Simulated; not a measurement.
# Which settings matter for the resistivity of Y (P6_3/mmc), part 2 of 8

One setting at a time: how far do λ and ρ(300 K) of Y (P6_3/mmc) move? The first relaxation steps of the session are not shown, so no cell shown is the starting entry, unless a step says so.

DFT PBE, scalar-relativistic, plane waves, PAW.

So far. Step 2 (Tight relaxation): The largest force is now zero by symmetry and the largest stress component 0.0031 GPa, small enough for phonons.

**3. Coupling and resistivity: k mesh 12×12×6 (continued)**

Some points of the scattering mesh along the symmetry lines, up to three branches each (those of largest λ), at most 39 rows; the frequencies are those of the scattering step, which can differ from the solved and plainly interpolated ones; single rows converge slowly. Mode couplings:

| q1 | q2 | q3 | branch | ħω (meV) | λ_q | half width (meV) |
| --- | --- | --- | --- | --- | --- | --- |
| 0.3333 | 0 | 0 | 1 | 8.68 | 0.0744 | 0.0319 |
| 0.3333 | 0 | 0 | 2 | 8.75 | 0.0762 | 0.0332 |
| 0.3333 | 0 | 0 | 5 | 15.62 | 0.127 | 0.176 |
| 0.3333 | 0.3333 | 0 | 1 | 13.44 | 0.164 | 0.169 |
| 0.3333 | 0.3333 | 0 | 2 | 13.44 | 0.164 | 0.169 |
| 0.3333 | 0.3333 | 0 | 6 | 17.04 | 0.115 | 0.19 |
| 0 | 0 | 0.125 | 3 | 3.65 | 0.21 | 0.016 |
| 0 | 0 | 0.125 | 4 | 10.45 | 0.0925 | 0.0574 |
| 0 | 0 | 0.125 | 5 | 10.45 | 0.0925 | 0.0574 |
| 0.0833 | 0 | 0.5 | 3 | 8.53 | 0.0549 | 0.0227 |
| 0.0833 | 0 | 0.5 | 5 | 13.4 | 0.112 | 0.114 |
| 0.0833 | 0 | 0.5 | 6 | 13.4 | 0.112 | 0.114 |
| 0.4167 | 0 | 0.5 | 3 | 14.29 | 0.145 | 0.168 |
| 0.4167 | 0 | 0.5 | 4 | 14.29 | 0.145 | 0.168 |
| 0.4167 | 0 | 0.5 | 5 | 16.04 | 0.0765 | 0.112 |
| 0.25 | 0.25 | 0.5 | 1 | 13.09 | 0.094 | 0.0915 |
| 0.25 | 0.25 | 0.5 | 3 | 13.97 | 0.141 | 0.156 |
| 0.25 | 0.25 | 0.5 | 4 | 13.97 | 0.141 | 0.156 |
| 0.5 | 0 | 0.375 | 2 | 12.93 | 0.134 | 0.127 |
| 0.5 | 0 | 0.375 | 4 | 15.52 | 0.18 | 0.247 |
| 0.5 | 0 | 0.375 | 5 | 16.31 | 0.0834 | 0.126 |
| 0.3333 | 0.3333 | 0.5 | 1 | 13.44 | 0.111 | 0.114 |
| 0.3333 | 0.3333 | 0.5 | 3 | 13.71 | 0.181 | 0.193 |
| 0.3333 | 0.3333 | 0.5 | 4 | 13.71 | 0.181 | 0.193 |
| 0.3333 | 0.3333 | 0 | 1 | 13.44 | 0.164 | 0.169 |
| 0.3333 | 0.3333 | 0 | 2 | 13.44 | 0.164 | 0.169 |
| 0.3333 | 0.3333 | 0 | 6 | 17.04 | 0.115 | 0.19 |

Largest shares of lambda; single rows converge slowly. Strongest modes:

| q1 | q2 | q3 | star | branch | ħω (meV) | λ_q | half width (meV) |
| --- | --- | --- | --- | --- | --- | --- | --- |
| 0.25 | 0.3333 | 0.25 | 24 | 1 | 12.63 | 0.1697 | 0.1539 |
| 0.1667 | 0.3333 | 0.25 | 24 | 1 | 11.79 | 0.1654 | 0.1308 |
| 0.25 | 0.3333 | 0.375 | 24 | 2 | 13.19 | 0.159 | 0.1572 |
| 0.25 | 0.3333 | 0.375 | 24 | 4 | 14.42 | 0.154 | 0.182 |
| 0.08333 | 0.4167 | 0.375 | 24 | 4 | 15.39 | 0.1536 | 0.207 |
| 0.1667 | 0.3333 | 0.375 | 24 | 2 | 12.88 | 0.1456 | 0.1372 |
| 0.08333 | 0.4167 | 0.25 | 24 | 2 | 11.69 | 0.145 | 0.1127 |
| 0.08333 | 0.4167 | 0.375 | 24 | 2 | 12.91 | 0.1449 | 0.1372 |

300 K. The cumulative share of the conductivity by mean free path:

| mean free path (nm) | along x | along z |
| --- | --- | --- |
| 0.891 | 0.00254 | 0.00435 |
| 1 | 0.00323 | 0.00449 |
| 1.12 | 0.00653 | 0.00633 |
| 1.26 | 0.0113 | 0.0112 |
| 1.41 | 0.0330 | 0.0324 |
| 1.58 | 0.0696 | 0.0699 |
| 1.78 | 0.123 | 0.141 |
| 2.00 | 0.230 | 0.302 |
| 2.24 | 0.322 | 0.412 |
| 2.51 | 0.417 | 0.557 |
| 2.82 | 0.501 | 0.703 |
| 3.16 | 0.523 | 0.744 |
| 3.55 | 0.585 | 0.791 |
| 3.98 | 0.811 | 0.912 |
| 4.47 | 0.954 | 0.965 |

Resistivity by mesh:

| mesh | T (K) | mean rho (μΩ cm) |
| --- | --- | --- |
| 12x12x8 | 20 | 0.07724 |
| 12x12x8 | 300 | 49.06 |
| 12x12x8 | 800 | 139.1 |
| 6x6x4 | 20 | 0.09432 |
| 6x6x4 | 300 | 61.94 |
| 6x6x4 | 800 | 165.4 |

Harmonic mean-square displacement, third of the trace. U eq, by row:

| T (K) | Y1 U_eq (Å²) | Y2 U_eq (Å²) |
| --- | --- | --- |
| 0 | 0.00191 | 0.00191 |
| 100 | 0.00352 | 0.00352 |
| 300 | 0.0094 | 0.0094 |
| 600 | 0.01858 | 0.01858 |

The modes, Y has structure finer than the step of the table below, so its rows give means over 5 cm⁻¹, whole bins alone (the curve runs from -10 to 166 cm⁻¹). Peaks (cm⁻¹: height): 108.5: 0.110, 130.6: 0.154.

Phonopy on the run's constants, 17x17x11 mesh, Gaussian sigma 2.0 cm⁻¹. The modes, Y by wavenumber; means over each step:

wavenumber (cm⁻¹), modes, Y (1/cm⁻¹/cell) and a bar:
```
       -5      0.000 
        0      0.000 
        5      0.000 
       10      0.000 
       15      0.001 
       20      0.001 
       25      0.002 
       30      0.003 #
       35      0.004 #
       40      0.005 #
       45      0.008 ##
       50      0.009 ##
       55      0.011 ##
       60      0.015 ###
       65      0.020 ####
       70      0.026 #####
       75      0.034 #######
       80      0.047 ##########
       85      0.060 #############
       90      0.067 ##############
       95      0.073 ################
      100      0.085 ##################
      105      0.091 ###################
      110      0.096 #####################
      115      0.074 ################
      120      0.080 #################
      125      0.086 ##################
      130      0.141 ##############################
      135      0.089 ###################
      140      0.033 #######
      145      0.022 #####
      150      0.015 ###
      155      0.002 
      160      0.000
```

By its own test the run is not converged in the mesh. λ = 0.505 and 49.1 μΩ cm at 300 K. The run's own test puts 31 % between its two finest meshes on the component of the resistivity at 300 K that moves most, so it is not converged.

**4. Electron–phonon run: k mesh 6×6×3**

The k mesh carries the ground state and the response; it alone departs from the middle rung (q 3×3×1, k 9×9×4, scattering 12×12×8, Methfessel–Paxton 0.2 eV or Gaussian 0.15 eV for a magnet, default cutoff).

File input.yaml:

```yaml
crystal:
  lattice:
    - [3.6582402907, 0.0, 0.0]
    - [-1.8291201454, 3.1681290249, 0.0]
    - [0.0, 0.0, 5.668278826]
  atoms:
    - { symbol: "Y", position: [0.3333333333, 0.6666666667, 0.25] }
    - { symbol: "Y", position: [0.6666666667, 0.3333333333, 0.75] }
kpoints:
  mp_grid: { grid: [6, 6, 3] }
hamiltonian:
  xc: pbe
scf:
  occupations: { method: methfessel_paxton, width: 0.2 }
output:
  eigenvalues: true
phonons:
  method: dfpt
  qmesh: [3, 3, 1]
  temperatures: { t_max: 1000, t_step: 50 }
  qpath:
    path:
      - [[0.0, 0.0, 0.0], [0.5, 0.0, 0.0], [0.33333333, 0.33333333, 0.0], [0.0, 0.0, 0.0], [0.0, 0.0, 0.5], [0.5, 0.0, 0.5], [0.33333333, 0.33333333, 0.5], [0.0, 0.0, 0.5]]
      - [[0.5, 0.0, 0.5], [0.5, 0.0, 0.0]]
      - [[0.33333333, 0.33333333, 0.5], [0.33333333, 0.33333333, 0.0]]
    npoints: 10
  electrical_resistivity:
    mesh: [12, 12, 8]
    temperatures: [20.0, 50.0, 80.0, 100.0, 150.0, 200.0, 273.0, 300.0, 400.0, 500.0, 600.0, 800.0]
  superconductivity: { mesh: [12, 12, 8], eliashberg_equations: false }
```

The mesh is coarser, and so cheaper.

Launch:

```
> dft run input.yaml --threads 4 --pin off --max-ram 10240MiB --backend cpu --events-out ev --progress --plain --runs-dir out
```

Numbers of over 12 decimals in the logs are rounded to 6 here.

The log of the run:

```text
[...]
Crystal: 2 atoms, lattice volume = 65.694 Å³
Basis set: ecut = 420 eV, 1267 PW (Γ), exchange–correlation on 50×50×80 points (8 copies of the dense FFT grid, shifted against one another)
Bands: 15, of which v1, the nominal top of the filled ones, is band 11 counted from 1 (10 counted from 0)
Symmetry: 24 space group operations
k-points: 14 of 108
[...]
SCF iter   1: F=—  HF=-7697.345246 eV  |F-HF|=—  |Δ(HF+E_count)|=         —  Δρ=1.52e-3  dr2=8.09e-4  ethr=1.77e-3  ⟨swp⟩=4.5  Hψ=904  notcnv=0
[...]
SCF iter   9: F=-7697.345823 eV  HF=-7697.345823 eV  |F-HF|=0.00e0  |Δ(HF+E_count)|=  9.09e-12  S|Δr|=    0.00e0  Δρ=3.49e-8  dr2=6.94e-13  ethr=1.00e-12  ⟨swp⟩=4.9  Hψ=786  notcnv=0
SCF 1 converged in 9 iterations: F = -7697.345823 eV  dr2 = 6.94e-13
[...]
SCF iter   1: F=—  HF=-7697.345246 eV  |F-HF|=—  |Δ(HF+E_count)|=         —  Δρ=1.52e-3  dr2=8.09e-4  ethr=1.77e-3  ⟨swp⟩=4.5  Hψ=904  notcnv=0
[...]
SCF iter   9: F=-7697.345823 eV  HF=-7697.345823 eV  |F-HF|=1.82e-12  |Δ(HF+E_count)|=  9.09e-12  S|Δr|=    0.00e0  Δρ=3.47e-8  dr2=6.99e-13  ethr=1.00e-12  ⟨swp⟩=2.0  Hψ=421  notcnv=0
SCF 2 converged in 9 iterations: F = -7697.345823 eV  dr2 = 6.99e-13
[...]
SCF converged after 9 iterations
[...]
Free energy (F): -7697.345823 eV
[...]
Internal energy: -7697.356471 eV  (E = F + TS)
E sigma→0 (E₀):  -7697.348485 eV
Entropy (-TS):   0.010649 eV (5.324 meV/atom)
Fermi energy:    9.296211 eV
[...]
--- Band table (eV; the first three rows and the last of 14) ---
  k-point 0: bands = [... 7 lower, -12.9953, 4.6876, 7.5123, 10.2933, 11.0712, 11.0712, 11.4753, 11.7014]
  k-point 1: bands = [... 7 lower, -13.0574, 5.3903, 6.9002, 10.0477, 10.8402, 10.8851, 10.8851, 11.2243]
  k-point 2: bands = [... 7 lower, -13.0201, 5.2494, 8.0059, 9.7477, 10.1737, 11.1832, 11.5359, 11.6069]
  k-point 13: bands = [... 7 lower, -13.1206, 8.8404, 8.8605, 8.8605, 8.9407, 9.9327, 9.9327, 11.7735]
[...]
ASR residual: 4.772e-5 → 0.000e0 eV/Å²; symmetrization residual: 1.445e-10 eV/Å²
  ASR residual per site (eV/Å²): 4.77e-5 4.77e-5
  Γ frequencies (cm⁻¹): 0.00 0.00 0.00 80.13 80.13 144.78
--- Phonons (arbitrary-q DFPT): 3 irreducible q on the 3×3×1 mesh ---
[...]
interpolated dispersion: 93 rows × 6 modes
[...]
--- Electrical resistivity: potentials and phonons of a 3×3×1 supercell ---
[...]
at the Fermi level of each mesh (of a tensor a third of its trace):
[...]
12×12×8                     1.8090              3.8155    0.5147    0.5542          12.619
          6×6×4                     1.9021              3.5059    0.5319    0.5956          12.537
  resistivity on the deck's mesh, µΩ·cm:
[...]
20.00     8.3633e-2              no     1.0078e-1     1.0078e-1     4.9345e-2       1.5447e-1         1.0325e-1
     50.00      3.3286e0              no      3.9958e0      3.9958e0      1.9942e0        4.1285e0          3.3700e0
     80.00      9.3355e0              no      1.1186e1      1.1186e1      5.6335e0        1.0147e1          9.0688e0
    100.00      1.3349e1              no      1.5990e1      1.5990e1      8.0691e0        1.4148e1          1.2865e1
    150.00      2.2836e1              no      2.7337e1      2.7337e1      1.3834e1        2.3801e1          2.1876e1
    200.00      3.1911e1              no      3.8184e1      3.8184e1      1.9364e1        3.3179e1          3.0525e1
    273.00      4.4934e1              no      5.3752e1      5.3752e1      2.7298e1        4.6760e1          4.2963e1
    300.00      4.9742e1              no      5.9504e1      5.9504e1      3.0218e1        5.1803e1          4.7560e1
    400.00      6.7652e1              no      8.0954e1      8.0954e1      4.1046e1        7.0720e1          6.4710e1
    500.00      8.5801e1              no      1.0271e2      1.0271e2      5.1976e1        9.0081e1          8.2110e1
    600.00      1.0416e2              no      1.2471e2      1.2471e2      6.3073e1        1.0986e2          9.9717e1
    800.00      1.4109e2              no      1.6871e2      1.6871e2      8.5844e1        1.5030e2          1.3504e2
[...]
vibrations of 9 cells: unjudged by the run; compare a larger repeat
[...]
--- Superconductivity: potentials and phonons of a 3×3×1 supercell ---
[...]
mesh         λ    ħω_log (meV)  μ* declared at (meV)
        12×12×8    0.5147          12.619               13.288
          6×6×4    0.5319          12.537               13.211
  λ by the species' shares of the modes' patterns: Y 0.5147
[...]
0.08      2.597         2.656             -             -             -             -              -
      0.10      1.992         2.033             -             -             -             -              -
      0.12      1.469         1.497             -             -             -             -              -
      0.13      1.239         1.262             -             -             -             -              -
      0.14      1.031         1.050             -             -             -             -              -
      0.16      0.681         0.692             -             -             -             -              -
      0.20      0.229         0.232             -             -             -             -              -
[...]
vibrations of 9 cells: unjudged by the run; compare a larger repeat
[...]
```

It took 43 s on 4 threads of Intel Xeon 6975P-C (Granite Rapids), shared host; peak memory 0.85 GiB; 2.6 min of CPU time.

This step gave:

```yaml
zero_point_energy: 0.03935 eV/cell
highest_frequency_solved_or_plainly_interpolated: 147.3 cm⁻¹
debye_temperature_second_moment: 202 K
resistivity_at_300_k: 49.74 μΩ cm, mean of the axes
coupling_constant_lambda: 0.5147
density_of_states_at_the_fermi_level: 1.809 states/eV a spin and cell
log_mean_phonon_energy_omega_log: 12.62 meV
transport_coupling_constant_lambda_tr: 0.5382, 0.5382, 0.5861 (xx, yy, zz)
drude_plasma_energy: 3.256, 3.256, 4.74 eV (xx, yy, zz)
resistivity_times_mean_free_path: 15.46, 15.46, 7.043 × 10⁻¹⁶ Ω m² (xx, yy, zz)
second_moment_phonon_energy_omega: 13.29 meV
coupling_lambda_by_branch: 0.0855, 0.0982, 0.089, 0.0861, 0.0831, 0.0727 (branches by rank of frequency)
```

Some points of the scattering mesh along the symmetry lines, up to three branches each (those of largest λ), at most 39 rows; the frequencies are those of the scattering step, which can differ from the solved and plainly interpolated ones; single rows converge slowly. Mode couplings:

| q1 | q2 | q3 | branch | ħω (meV) | λ_q | half width (meV) |
| --- | --- | --- | --- | --- | --- | --- |
| 0.3333 | 0 | 0 | 1 | 8.75 | 0.0755 | 0.0329 |
| 0.3333 | 0 | 0 | 2 | 8.93 | 0.0701 | 0.0318 |
| 0.3333 | 0 | 0 | 5 | 15.88 | 0.129 | 0.185 |
| 0.3333 | 0.3333 | 0 | 1 | 12.86 | 0.178 | 0.167 |
| 0.3333 | 0.3333 | 0 | 2 | 12.86 | 0.178 | 0.167 |
| 0.3333 | 0.3333 | 0 | 6 | 16.51 | 0.123 | 0.191 |
| 0 | 0 | 0.125 | 3 | 3.5 | 0.226 | 0.0157 |
| 0 | 0 | 0.125 | 4 | 9.74 | 0.106 | 0.057 |
| 0 | 0 | 0.125 | 5 | 9.74 | 0.106 | 0.057 |
| 0.0833 | 0 | 0.5 | 3 | 8.14 | 0.0609 | 0.0229 |
| 0.0833 | 0 | 0.5 | 5 | 12.88 | 0.121 | 0.114 |
| 0.0833 | 0 | 0.5 | 6 | 12.88 | 0.121 | 0.114 |
| 0.4167 | 0 | 0.5 | 1 | 12.52 | 0.078 | 0.0696 |
| 0.4167 | 0 | 0.5 | 3 | 14.33 | 0.145 | 0.169 |
| 0.4167 | 0 | 0.5 | 4 | 14.33 | 0.145 | 0.169 |
| 0.25 | 0.25 | 0.5 | 1 | 12.62 | 0.101 | 0.0913 |
| 0.25 | 0.25 | 0.5 | 3 | 14.14 | 0.137 | 0.156 |
| 0.25 | 0.25 | 0.5 | 4 | 14.14 | 0.137 | 0.156 |
| 0.5 | 0 | 0.375 | 1 | 11.69 | 0.0849 | 0.066 |
| 0.5 | 0 | 0.375 | 2 | 13.07 | 0.132 | 0.128 |
| 0.5 | 0 | 0.375 | 4 | 15.57 | 0.18 | 0.247 |
| 0.3333 | 0.3333 | 0.5 | 1 | 12.86 | 0.119 | 0.112 |
| 0.3333 | 0.3333 | 0.5 | 3 | 14.05 | 0.172 | 0.193 |
| 0.3333 | 0.3333 | 0.5 | 4 | 14.05 | 0.172 | 0.193 |
| 0.3333 | 0.3333 | 0 | 1 | 12.86 | 0.178 | 0.167 |
| 0.3333 | 0.3333 | 0 | 2 | 12.86 | 0.178 | 0.167 |
| 0.3333 | 0.3333 | 0 | 6 | 16.51 | 0.123 | 0.191 |

By its own test the run is not converged in the mesh. λ = 0.515 and 49.7 μΩ cm at 300 K, against 0.505 and 49.1 in the run with k mesh 12×12×6 (+1.9 % and +1.4 %). The run's own test puts 31 % between its two finest meshes on the component of the resistivity at 300 K that moves most, more than that change; on the next coarser mesh the mean ρ changes by +1.6 % between the two runs, against +1.4 % on the finest.

(Part 2 of 8 ends here.)

[Logs are printed without paths, hosts, clocks, repeated set-up lines and the standing remarks that a program may print on its own settings, such as how far it seeks lower states.]

[Hosts, paths, dates, database ids (printed as entryN), source tags and the programs' standing remarks are cut or masked in the printed files.]
